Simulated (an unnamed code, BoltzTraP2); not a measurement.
## Band extrema and thermoelectric coefficients of Ba2SeS (invented, CuAu-ordered zincblende type)

Aim: where do the bands of Ba2SeS (invented, CuAu-ordered zincblende type) have their extrema, how heavy are electrons and holes, and what Seebeck coefficient follows?

Main program and level: unnamed code; DFT PBE, scalar-relativistic, plane waves, PAW.

Report form: the programs' logs are mostly left out.

### 1. The starting structure

It takes space group P-4m2 (No. 115, tetragonal). The conventional cell has a = 5.266 Å, b = 5.266 Å, c = 7.448 Å, α = 90.00°, β = 90.00°, γ = 90.00°. Nearest to S lie 4 Ba at 3.22 Å. Nearest to Se lie 4 Ba at 3.22 Å. Nearest to Ba lie 2 S at 3.22 Å and 2 Se at 3.22 Å. Farther neighbours and most contacts between anions are not listed.

### 2. A first look on a coarse mesh

A coarse mesh with broad smearing shows cheaply whether there is a gap and how far the cell is from rest. The later settings follow from it.

File input.yaml:

```yaml
crystal:
  lattice:
    - [5.2664, 0.0, 0.0]
    - [0.0, 5.2664, 0.0]
    - [0.0, 0.0, 7.44782]
  atoms:
    - { symbol: S, position: [0.0, 0.0, 0.0] }
    - { symbol: Se, position: [0.5, 0.5, 0.5] }
    - { symbol: Ba, position: [0.0, 0.5, 0.25] }
    - { symbol: Ba, position: [0.5, 0.0, 0.75] }
kpoints:
  mp_grid: { grid: [4, 4, 4] }
hamiltonian:
  xc: pbe
scf:
  occupations: { method: gaussian, width: 0.1 }
output:
  forces: true
  stress: true
  eigenvalues: true
```

Started as:

```sh
$ dft run input.yaml --threads 2 --pin off --max-ram 5120MiB --backend cpu --events-out ev --progress --plain --runs-dir out
```

It took 3.7 s on 2 threads of Intel Xeon Platinum 8375C at 2.90GHz (Ice Lake), shared host; peak memory 0.48 GiB.

A gap read on the k-mesh alone can miss the band edges.

This step gave:

| Property | Result |
| --- | --- |
| free energy | -18277.4789 eV |
| pressure | -2.215 GPa |
| energy per atom | -4569.3697 eV |
| volume per atom | 51.64 Å³ |
| VBM k | -0.5, -0.5, -0.5 |
| CBM k | 0, 0, 0 |
| gap on the ground-state mesh | 2.421 eV |
| direct gap on the ground-state mesh | 2.455 eV |

Force by atom:

```csv
atom,x (eV/Å),y (eV/Å),z (eV/Å),size
S1,0.000,0.000,0.000,0.000
Se2,0.000,0.000,0.000,0.000
Ba3,0.000,0.000,-0.405,0.405
Ba4,0.000,0.000,0.405,0.405
```

The cell starts stretched (-2.2 GPa), and the mesh shows a gap of 2.42 eV.

### 3. Relaxing the structure

Band edges move by tens of meV for each per cent of volume, so cell and ions are relaxed before anything is read from the bands.

input.yaml, the sections that differ from step 2:

```yaml
kpoints:
  mp_grid: { grid: [6, 6, 4] }
scf:
  occupations: { method: gaussian, width: 0.02 }
relax:
  adjacent_minimum: "off"
  f_tol: 0.005
  max_steps: 80
  cell: { stress_tol: 0.05 }
# crystal, hamiltonian, output: as in step 2
```

The job ended after 45 s (2 threads; peak memory 0.57 GiB; 89 s of CPU time).

The steps of the relaxation:

| step | energy less that of the first step (eV) | largest force component (eV/Å) | pressure (GPa) | volume (Å³) |
| --- | --- | --- | --- | --- |
| 1 | 0.0000 | 0.4049 | -2.21 | 206.57 |
| 2 | -0.1926 | 0.2625 | -0.26 | 186.60 |
| 3 | -0.1847 | 0.2861 | 0.67 | 180.33 |
| 4 | -0.2058 | 0.0007 | -0.05 | 185.05 |
| 5 | -0.2058 | 0.0004 | 0.01 | 184.59 |
| 6* | -0.2056 | 0.0005 | 0.01 | 184.59 |

Relaxation steps marked * repeat the geometry before them on a plane-wave basis chosen anew for their cell, so energy and pressure can jump there. Relaxation step 3 was tried and not accepted.

The run keeps the 8 symmetry operations that it works with, so distortions that break them were not tested.

```csv
"conventional cell, symmetrised",before,after,change
a (Å),5.266,5.076,-3.6 %
b (Å),5.266,5.076,-3.6 %
c (Å),7.448,7.164,-3.8 %
volume (Å³/atom),51.64,46.15,-10.6 %
```

The atoms that moved most (Å, as changes of fractional coordinates times the final cell):

| atom | dx | dy | dz | length |
| --- | --- | --- | --- | --- |
| Ba4 | 0.000 | 0.000 | 0.085 | 0.085 |
| Ba3 | 0.000 | 0.000 | -0.085 | 0.085 |

The relaxed structure:

```xyz
4
Lattice="5.0760 0.0000 0.0000 0.0000 5.0760 0.0000 0.0000 0.0000 7.1643" Properties=species:S:1:pos:R:3 pbc="T T T"
S     0.0000    0.0000    0.0000
Se    2.5380    2.5380    3.5822
Ba    0.0000    2.5380    1.7057
Ba    2.5380    0.0000    5.4587
```

This step gave:

```yaml
free_energy: -18277.6845 eV
pressure: 0.01009 GPa
energy_per_atom: -4569.4211 eV
volume_per_atom: 46.15 Å³
gap_on_the_ground_state_mesh: 2.556 eV
direct_gap_on_the_ground_state_mesh: 2.570 eV
```

The relaxation ends with a largest force component of 4.6e-4 eV/Å and a pressure of 0.01 GPa.

### 4. Relaxing the structure

This relaxation starts from the cell in which the run before ended, with a plane-wave basis chosen for that cell.

input.yaml, the sections that differ from step 3:

```yaml
crystal:
  lattice:
    - [5.0759515269, 0.0, 0.0]
    - [0.0, 5.0759515269, 0.0]
    - [0.0, 0.0, 7.1643494294]
  atoms:
    - { symbol: S, position: [0.0, 0.0, 0.0] }
    - { symbol: Se, position: [0.5, 0.5, 0.5] }
    - { symbol: Ba, position: [0.0, 0.5, 0.2380782305] }
    - { symbol: Ba, position: [0.5, 0.0, 0.7619217695] }
# kpoints, hamiltonian, scf, output, relax: as in step 3
```

Wall time 12 s (2 threads); peak memory 0.54 GiB; 23 s of CPU time.

Little changed from the start: no atom moved by 0.005 Å and no cell edge by 0.1 %.

### 5. Tighter thresholds

The runs that follow take small differences, which need a base closer to rest than an ordinary relaxation gives.

input.yaml: that of step 4 with these lines changed.

```diff
@@ -15,3 +15,3 @@
 scf:
-  occupations: { method: gaussian, width: 0.02 }
+  occupations: { method: fixed }
 output:
@@ -22,4 +22,4 @@
   adjacent_minimum: "off"
-  f_tol: 0.005
-  max_steps: 80
-  cell: { stress_tol: 0.05 }
+  f_tol: 0.001
+  max_steps: 60
+  cell: { stress_tol: 0.01 }
```

The job ended after 19 s (2 threads; peak memory 0.54 GiB).

Little changed from the start: no atom moved by 0.005 Å and no cell edge by 0.1 %.

Numbers from this step:

```yaml
pressure: -9.49e-4 GPa
volume_per_atom: 46.17 Å³
```

### 6. Bands over the whole zone

A mesh of 12×12×8 points at fixed density shows where the extrema lie and feeds the interpolation.

File input.yaml:

```yaml
crystal:
  lattice:
    - [5.0764506857, 0.0, 0.0]
    - [0.0, 5.0764506857, 0.0]
    - [0.0, 0.0, 7.1660513014]
  atoms:
    - { symbol: S, position: [0.0, 0.0, 0.0] }
    - { symbol: Se, position: [0.5, 0.5, 0.5] }
    - { symbol: Ba, position: [0.0, 0.5, 0.2381051615] }
    - { symbol: Ba, position: [0.5, 0.0, 0.7618948385] }
kpoints:
  mp_grid: { grid: [6, 6, 4] }
  band_path:
    path:
      - [[0.0, 0.0, 0.0], [0.0, 0.5, 0.0], [0.5, 0.5, 0.0], [0.0, 0.0, 0.0], [0.0, 0.0, 0.5], [0.0, 0.5, 0.5], [0.5, 0.5, 0.5], [0.0, 0.0, 0.5]]
      - [[0.0, 0.5, 0.0], [0.0, 0.5, 0.5]]
      - [[0.5, 0.5, 0.0], [0.5, 0.5, 0.5]]
    npoints: 8
hamiltonian:
  xc: pbe
scf:
  occupations: { method: gaussian, width: 0.01 }
  n_extra_bands: 10
output:
  eigenvalues: true
  boltztrap: { nscf_kmesh: [12, 12, 8] }
checkpoint:
  read: start.run
  write: ck
  compress: false
  write_wavefunctions: false
  write_every: 100000
```

The job ended after 30 s (2 threads; peak memory 0.72 GiB).

Numbers from this step:

- free energy: -18277.6847 eV
- energy per atom: -4569.4212 eV

Electronic bands along the path, in eV, zero at the Fermi level of the run; v1 is the highest filled band, c1 the lowest empty one:

```
    point     v4     v3     v2     v1    c1    c2    c3    c4
        Γ  -1.96  -1.93  -1.29  -1.29  1.28  2.07  3.13  3.57
  halfway  -1.90  -1.81  -1.50  -1.39  1.91  2.25  3.15  3.19
        X  -1.81  -1.77  -1.71  -1.52  2.48  2.83  3.01  3.27
  halfway  -1.60  -1.52  -1.45  -1.38  2.09  2.29  3.05  3.22
        M  -1.35  -1.32  -1.32  -1.29  1.98  2.12  3.13  3.13
  halfway  -1.83  -1.65  -1.61  -1.30  1.97  2.43  2.91  2.92
        Γ  -1.96  -1.93  -1.29  -1.29  1.28  2.07  3.13  3.57
  halfway  -1.89  -1.89  -1.39  -1.39  1.73  2.10  3.18  3.45
        Z  -1.78  -1.78  -1.53  -1.53  2.31  2.47  2.87  3.01
  halfway  -1.80  -1.78  -1.64  -1.55  2.68  2.75  3.05  3.19
        R  -1.83  -1.70  -1.68  -1.56  2.81  3.23  3.60  3.68
  halfway  -1.76  -1.67  -1.56  -1.49  2.28  2.54  3.13  3.16
        A  -1.76  -1.76  -1.35  -1.28  1.94  2.09  2.88  2.88
  halfway  -1.78  -1.68  -1.66  -1.62  2.53  2.81  3.11  3.12
        Z  -1.78  -1.78  -1.53  -1.53  2.31  2.47  2.87  3.01
jump to X  -1.81  -1.77  -1.71  -1.52  2.48  2.83  3.01  3.27
  halfway  -1.82  -1.73  -1.69  -1.54  2.62  2.99  3.27  3.49
        R  -1.83  -1.70  -1.68  -1.56  2.81  3.23  3.60  3.68
jump to M  -1.35  -1.32  -1.32  -1.29  1.98  2.12  3.13  3.13
  halfway  -1.48  -1.48  -1.35  -1.28  1.96  2.10  2.99  2.99
        A  -1.76  -1.76  -1.35  -1.28  1.94  2.09  2.88  2.88
```

The path shows an indirect gap of 2.56 eV (valence top at A, conduction bottom at Γ). The least direct gap is 2.57 eV.

### 7. Locating the extrema

An extremum need not lie on a mesh point. Small steps around each candidate give slope and curvature, and a Newton step moves towards the true extremum.

input.yaml, the sections that differ from step 6:

```yaml
kpoints:
  mp_grid: { grid: [6, 6, 4] }
output:
  eigenvalues: true
  eigenstates:
    kpoints:
      - [0.416666667, 0.416666667, 0.0]
      - [0.458333333, 0.416666667, 0.0]
      - [0.416666667, 0.458333333, 0.0]
      - [0.416666667, 0.416666667, 0.058817763]
      - [0.446129449, 0.446129449, 0.0]
      - [0.446129449, 0.387203884, 0.0]
      - [0.446129449, 0.416666667, 0.041590439]
      - [0.446129449, 0.416666667, -0.041590439]
      - [0.416666667, 0.446129449, 0.041590439]
      - [0.416666667, 0.446129449, -0.041590439]
      - [0.375, 0.416666667, 0.0]
      - [0.416666667, 0.375, 0.0]
      - [0.416666667, 0.416666667, -0.058817763]
      - [0.387203884, 0.387203884, 0.0]
      - [0.387203884, 0.446129449, 0.0]
      - [0.387203884, 0.416666667, -0.041590439]
      - [0.387203884, 0.416666667, 0.041590439]
      - [0.416666667, 0.387203884, -0.041590439]
      - [0.416666667, 0.387203884, 0.041590439]
# crystal, hamiltonian, scf, checkpoint: as in step 6
```

It took 7.8 s on 2 threads; peak memory 0.52 GiB; 15 s of CPU time.

### 8. Search between mesh points

input.yaml, the sections that differ from step 7:

```yaml
output:
  eigenvalues: true
  eigenstates:
    kpoints:
      - [0.399027037, 0.399027037, 0.0]
      - [0.412915926, 0.399027037, 0.0]
      - [0.399027037, 0.412915926, 0.0]
      - [0.399027037, 0.399027037, 0.019605921]
      - [0.408847965, 0.408847965, 0.0]
      - [0.408847965, 0.38920611, 0.0]
      - [0.408847965, 0.399027037, 0.01386348]
      - [0.408847965, 0.399027037, -0.01386348]
      - [0.399027037, 0.408847965, 0.01386348]
      - [0.399027037, 0.408847965, -0.01386348]
      - [0.385138148, 0.399027037, 0.0]
      - [0.399027037, 0.385138148, 0.0]
      - [0.399027037, 0.399027037, -0.019605921]
      - [0.38920611, 0.38920611, 0.0]
      - [0.38920611, 0.408847965, 0.0]
      - [0.38920611, 0.399027037, -0.01386348]
      - [0.38920611, 0.399027037, 0.01386348]
      - [0.399027037, 0.38920611, -0.01386348]
      - [0.399027037, 0.38920611, 0.01386348]
# crystal, kpoints, hamiltonian, scf, checkpoint: as in step 7
```

The job ended after 7.9 s (2 threads; peak memory 0.51 GiB).

### 9. Effective masses

Central differences along 13 directions give the curvature at each extremum. Two step lengths are used, which the caption names.

input.yaml, the sections that differ from step 8:

```yaml
output:
  eigenvalues: true
  eigenstates:
    kpoints:
      - [0.0, 0.0, 0.0]
      - [0.006463538, 0.0, 0.0]
      - [0.0, 0.006463538, 0.0]
      - [0.0, 0.0, 0.0091241]
      - [0.004570411, 0.004570411, 0.0]
      - [0.004570411, -0.004570411, 0.0]
      - [0.004570411, 0.0, 0.006451713]
      - [0.004570411, 0.0, -0.006451713]
      [... 257 more points cut here ...]
# crystal, kpoints, hamiltonian, scf, checkpoint: as in step 8
```

Run time: 42 s. Hardware: 2 threads; peak memory 0.98 GiB.

This step gave:

| Quantity | Value |
| --- | --- |
| gap | 2.556 eV |
| least direct gap at the extrema | 2.570 eV |

Principal masses from central differences at 0.008 and 0.03 1/Å; none where several bands meet, where no mass tensor could be fitted or where the gap at the point is too small for a parabola. Band extrema:

```
      band     point      k1      k2    k3  valleys in the zone  degeneracy  E - E_VBM (eV)  direct gap there (eV)  m1 (m_e)  m2 (m_e)  m3 (m_e)  DOS mass of one valley (m_e)  conductivity mass (m_e)  non-parabolicity (1/eV)
conduction         Γ       0       0     0                    1           1           2.556                   2.57     0.373     0.389     0.389                         0.384                    0.384                        -
conduction         A    -0.5    -0.5  -0.5                    1           1           3.221                  3.221      1.23      1.23       9.6                          2.45                     1.74                        -
conduction  Γ-M 0.79  0.3944  0.3944     0                    4           1           3.241                  3.277      1.68      4.79      8.02                          4.01                     3.23                        -
   valence         A    -0.5    -0.5  -0.5                    1           1               0                  3.221      1.38      1.38      26.2                          3.69                     2.02                        -
   valence         Γ       0       0     0                    1           2          -0.014                   2.57         -         -         -                             -                        -                        -
```

Cartesian directions of the cell. Directional masses, by row:

```csv
band,point,branch from the edge,offset from the edge (eV),m along 100 (m_e),m along 010 (m_e),m along 001 (m_e),m along 110 (m_e),m along 101 (m_e),m along 011 (m_e),m along 111 (m_e)
conduction,Γ,1,0,0.389,0.389,0.373,0.389,0.381,0.381,0.384
conduction,A,1,0,1.23,1.23,9.24,1.23,2.19,2.19,1.74
conduction,Γ-M 0.79,1,0,2.49,2.49,8.14,4.8,3.79,3.79,5.54
valence,A,1,0,1.38,1.38,26.4,1.38,2.63,2.63,2.02
valence,A,2,0.0706,1.28,1.28,52.1,1.28,2.49,2.49,1.89
valence,Γ,1,0,3.09,3.09,1.67,19.7,2.17,2.17,4.28
valence,Γ,2,0,1.54,1.54,1.67,1.09,1.61,1.61,1.23
```

Band alignment, in eV, zero at the valence-band maximum:

```
                     energy (eV)
       conduction Γ         2.56
       conduction A         3.22
conduction Γ-M 0.79         3.24
          valence A         0.00
          valence A        -0.07
          valence Γ        -0.01
          valence Γ        -0.01
```

The refined gap is 2.556 eV, within a few meV of the value on the ground-state mesh. Spin–orbit coupling is left out, and with these heavy atoms it can move the edges and change the masses.

[end of part 1 of 2]

[Launcher and loader lines and one remark on files are left out of these logs.]

[Logs are printed without paths, hosts, clocks, repeated set-up lines and the standing remarks that a program may print on its own settings, such as how far it seeks lower states.]

[Hosts, paths, dates, database ids (printed as entryN), source tags and the programs' standing remarks are cut or masked in the printed files.]
